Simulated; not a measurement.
# One crystal, many levels of theory: MoSi2N4/MoSi2N4 (MoSi2N4 type multilayer)

Wanted: a ladder of band gaps for MoSi2N4/MoSi2N4 (MoSi2N4 type multilayer), cheapest first.

Method: density functionals, hybrids and G0W0, plane waves, PAW.

Report form: the programs' logs are mostly left out.

### 1. Starting point

The cell holds 14 atoms: 2 Mo, 8 N and 4 Si. Cell: a = 2.879 Å, b = 2.879 Å, c = 56.400 Å, α = 90.0°, β = 90.0°, γ = 120.0°. It derives from Mo1N4Si2. Regions: layer 1 (MoSi2N4), 7 atoms (1 Mo, 4 N and 2 Si); layer 2 (MoSi2N4), 7 atoms (1 Mo, 4 N and 2 Si). Vacuum lies along c.

Coordinates:

```xyz
14
Lattice="2.8792 0.0000 0.0000 -1.4396 2.4935 0.0000 0.0000 0.0000 56.4000" Properties=species:S:1:pos:R:3
Mo    0.0000    0.0000   23.3918
N     0.0000    1.6623   24.6243
N     0.0000    1.6623   22.1583
Si    0.0000    1.6623   26.3578
Si    0.0000    1.6623   20.4231
N     1.4396    0.8312   26.8584
N     1.4396    0.8312   19.9120
Mo    0.0000    0.0000   33.0082
N     1.4396    0.8312   34.2417
N     1.4396    0.8312   31.7757
Si    1.4396    0.8312   35.9769
Si    1.4396    0.8312   30.0422
N     0.0000    1.6623   36.4880
N     0.0000    1.6623   29.5416
```

The structure was relaxed with PBEsol-D3(BJ). At the settings of the band run the largest force is still 0.09 eV/Å. The runs that relaxed it are not among those shown. The Coulomb interaction is cut off across the vacuum.

### 2. PBEsol on the 9×9×1 mesh

Levels along a band path, at the cheap level, show where the edges lie and whether the meshes to come will hold them.

This step: DFT, PBEsol, plane waves, PAW; PAW set soft_1.

input.yaml reads:

```yaml
crystal:
  lattice:
    - [2.8792076796, 0.0, 0.0]
    - [-1.4396038398, 2.4934669933, 0.0]
    - [0.0, 0.0, 56.4]
  atoms:
    - { symbol: Mo, position: [0.0, 0.0, 0.4147479576] }
    - { symbol: "N", position: [0.3333333333, 0.6666666667, 0.4366006737] }
    - { symbol: "N", position: [0.3333333333, 0.6666666667, 0.3928771717] }
    - { symbol: Si, position: [0.3333333333, 0.6666666667, 0.4673375125] }
    - { symbol: Si, position: [0.3333333333, 0.6666666667, 0.362112099] }
    - { symbol: "N", position: [0.6666666667, 0.3333333333, 0.476213252] }
    - { symbol: "N", position: [0.6666666667, 0.3333333333, 0.353048852] }
    - { symbol: Mo, position: [0.0, 0.0, 0.5852520424] }
    - { symbol: "N", position: [0.6666666667, 0.3333333333, 0.6071228283] }
    - { symbol: "N", position: [0.6666666667, 0.3333333333, 0.5633993263] }
    - { symbol: Si, position: [0.6666666667, 0.3333333333, 0.637887901] }
    - { symbol: Si, position: [0.6666666667, 0.3333333333, 0.5326624875] }
    - { symbol: "N", position: [0.3333333333, 0.6666666667, 0.646951148] }
    - { symbol: "N", position: [0.3333333333, 0.6666666667, 0.523786748] }
  periodic: [true, true, false]
kpoints:
  mp_grid: { grid: [9, 9, 1] }
  band_path:
    path:
      - [0, 0, 0]
      - [0.5, 0, 0]
      - [0.3333333333333, 0.3333333333333, 0]
      - [0, 0, 0]
    npoints: 10
hamiltonian:
  xc: pbesol
  pseudopotentials: { kind: paw, paw: { folder: soft_1 }, xc_functional: pbe }
scf:
  occupations: { method: fermi_dirac, width: 0.02 }
  n_extra_bands: 8
output:
  eigenvalues: true
  forces: true
  stress: true
  write_density: true
  write_potential: true
  elf: true
  volumetric_format: npy
```

Started as:

```bash
dft run input.yaml --threads 2 --pin off --max-ram 92160MiB --backend cuda --events-out ev --progress --plain --runs-dir out --devices 1 --max-vram 13GiB
```

The job ended after 11 s (1 × NVIDIA H100 80GB HBM3 (shared by 6 runs) with 2 threads of AMD EPYC 7R13 (Zen 3), shared host; peak memory 1.1 GiB).

Numbers from this step:

```yaml
filled_bands: 42
gap: 1.677 eV
valence_top_at: Γ
conduction_bottom_at: K
least_direct_gap: 2.143 eV
cell_height: 56.40 Å
thickness_between_outer_atoms: 16.58 Å
ionisation_potential_top_face: 5.320 eV
electron_affinity_top_face: 3.643 eV
```

The gap is indirect, with the least direct gap 0.47 eV higher.

### 3. PBEsol+SOC on the 9×9×1 mesh

Spin-orbit coupling can split or shift the edges; a non-collinear run measures by how much.

This step: DFT, PBEsol with spin-orbit coupling, plane waves, PAW; PAW set soft_1.

Edit input.yaml of step 2 so:

```diff
@@ -24,14 +24,13 @@
   band_path:
-    path:
-      - [0, 0, 0]
-      - [0.5, 0, 0]
-      - [0.3333333333333, 0.3333333333333, 0]
-      - [0, 0, 0]
-    npoints: 10
+    path: [[0.0, 0.0, 0.0], [0.5, 0.0, 0.0], [0.3333333333, 0.3333333333, 0.0]]
+    npoints: 1
 hamiltonian:
   xc: pbesol
-  pseudopotentials: { kind: paw, paw: { folder: soft_1 }, xc_functional: pbe }
+  pseudopotentials: { kind: paw_fr, paw: { folder: soft_1 }, xc_functional: pbe }
 scf:
-  occupations: { method: fermi_dirac, width: 0.02 }
-  n_extra_bands: 8
+  occupations: { method: fixed }
+  n_extra_bands: 16
+magnetization:
+  noncollinear: true
+  spin_orbit: true
 output:
@@ -40,5 +39 @@
   stress: true
-  write_density: true
-  write_potential: true
-  elf: true
-  volumetric_format: npy
```

Run time: 14 s. Hardware: 1 × NVIDIA H100 80GB HBM3 (shared by 6 runs) with 2 threads; peak memory 1.1 GiB.

Numbers from this step:

```yaml
gap: 1.674 eV
valence_top_at: Γ
conduction_bottom_at: K
least_direct_gap: 2.076 eV
cell_height: 56.40 Å
thickness_between_outer_atoms: 16.58 Å
ionisation_potential_top_face: 5.320 eV
electron_affinity_top_face: 3.646 eV
```

The gap is that of PBEsol.

### 4. HSE06 on the 9×9×1 mesh

The screened hybrid is the usual rung above semilocal functionals: a quarter of exact exchange, cut off beyond a few ångström.

This step: DFT, HSE06, plane waves, PAW; PAW set soft_1.

Edit input.yaml of step 3 so:

```diff
@@ -27,13 +27,8 @@
 hamiltonian:
-  xc: pbesol
-  pseudopotentials: { kind: paw_fr, paw: { folder: soft_1 }, xc_functional: pbe }
+  xc: hse06
+  pseudopotentials: { kind: paw, paw: { folder: soft_1 } }
 scf:
   occupations: { method: fixed }
-  n_extra_bands: 16
-magnetization:
-  noncollinear: true
-  spin_orbit: true
+  n_extra_bands: 8
 output:
   eigenvalues: true
-  forces: true
-  stress: true
```

The job ended after 81 s (1 × NVIDIA H100 80GB HBM3 (shared by 6 runs) with 2 threads; peak memory 2.5 GiB).

This step gave:

```
gap                             : 2.247 eV
valence top at                  : Γ
conduction bottom at            : K
least direct gap                : 2.632 eV
ionisation potential (top face) : 5.848 eV
electron affinity (top face)    : 3.601 eV
```

The gap stands +0.57 eV against PBEsol.

### 5. G0W0@PBEsol, 9×9×1 mesh, 481 empty bands, screening to 65 eV, PAW set soft_1 files

Now the one-shot GW correction: screening in the RPA, then the self-energy of the levels asked for. This step takes PAW set soft_1 files.

This step: G0W0 on PBEsol, plane waves, PAW; PAW set soft_1.

Edit input.yaml of step 4 so:

```diff
@@ -23,12 +23,13 @@
   mp_grid: { grid: [9, 9, 1] }
-  band_path:
-    path: [[0.0, 0.0, 0.0], [0.5, 0.0, 0.0], [0.3333333333, 0.3333333333, 0.0]]
-    npoints: 1
 hamiltonian:
-  xc: hse06
-  pseudopotentials: { kind: paw, paw: { folder: soft_1 } }
+  xc: pbesol
+  pseudopotentials: { kind: paw, paw: { folder: soft_1 }, xc_functional: pbe }
 scf:
   occupations: { method: fixed }
-  n_extra_bands: 8
-output:
-  eigenvalues: true
+  convergence: { dr2_threshold: 1.0e-10 }
+gw:
+  n_empty_bands: 481
+  ecut_chi: 65.0
+  qp_bands: [v4, c4]
+  qp_kpoints: band_edges
+  screening: { model: contour_deformation }
```

It took 2 min on 1 × NVIDIA H100 80GB HBM3 (shared by 6 runs) with 2 threads; peak memory 2.6 GiB; 3.4 min of CPU time.

Numbers from this step:

| Property | Result |
| --- | --- |
| bands summed | 523 |
| plane waves in the screening matrix | 429 |
| G0W0 gap on the mesh | 2.466 eV |
| k of the valence top | 0, 0, 0 |
| k of the conduction bottom | 0.3333, 0.3333, 0 |
| starting gap on the mesh | 1.677 eV |
| least direct G0W0 gap on the computed points | 2.874 eV |

The gap on the mesh goes from 1.68 eV to 2.47 eV, a correction of +0.79 eV. Between the two edge states, bare exchange in place of the xc potential would open the gap by 5.39 eV, and correlation takes back 4.60 eV.

### 6. Gap and cost by level

Times are wall times on 1 × NVIDIA H100 80GB HBM3 (shared by 6 runs) with 2 threads of AMD EPYC 7R13 (Zen 3), shared host, good to a factor of about two. G0W0 rows are gaps on the mesh, lowered by the amount that the mesh misses the start's edges, a rough step that assumes the same correction there, and left as they are where G0W0 moved an edge. Each GW time includes its own self-consistent start, and the row with a band path holds that path's cost.

```csv
level,mesh,"empty bands, cutoff",gap (eV),least direct gap (eV),time
PBEsol,9×9×1,-,1.68,2.14,11 s
PBEsol+SOC,9×9×1,-,1.67,2.08,14 s
HSE06,9×9×1,-,2.25,2.63,81 s
G0W0@PBEsol,9×9×1,"481, 65 eV",2.47,-,2 min
```

### 7. Results

```json
{
 "PBEsol": "1.68 eV",
 "PBEsol+SOC": "1.67 eV",
 "HSE06": "2.25 eV",
 "G0W0@PBEsol": "2.47 eV (523 bands)",
 "how G0W0 is read": "gap on the mesh, lowered by the amount that the mesh misses the start's edges, a rough step that assumes the same correction there",
 "known limits": "not at the basis limit; coarse mesh for a sheet; no spin-orbit coupling"
}
```

In words: The lowest rung within 0.25 eV of G0W0@PBEsol is HSE06 (2.25 eV). Of the functionals, HSE06 lies nearest G0W0@PBEsol (−0.22 eV). Spin-orbit coupling changes the PBEsol gap by −0.002 eV; only rows marked SOC hold it. Bands and cutoff are finite, so the gap is not at the basis limit. The miss can reach some tenths of an eV and take either sign; the mesh is an error of its own. The mesh in the plane is coarse for a sheet; gap and any exciton binding can still move on denser ones.

[Paths, hosts, dates, memory and timing lines, banners, echoed tables and standing remarks are left out of the program output.]

[Logs are printed without paths, hosts, clocks, repeated set-up lines and the standing remarks that a program may print on its own settings, such as how far it seeks lower states.]

[Runs of the session that timed out or met a known fault of the program may be left out.]

[Cells called generated may have been cut or substituted from an entry of the Crystallography Open Database or the Materials Project.]

[Hosts, paths, dates, database ids (printed as entryN), source tags and the programs' standing remarks are cut or masked in the printed files.]
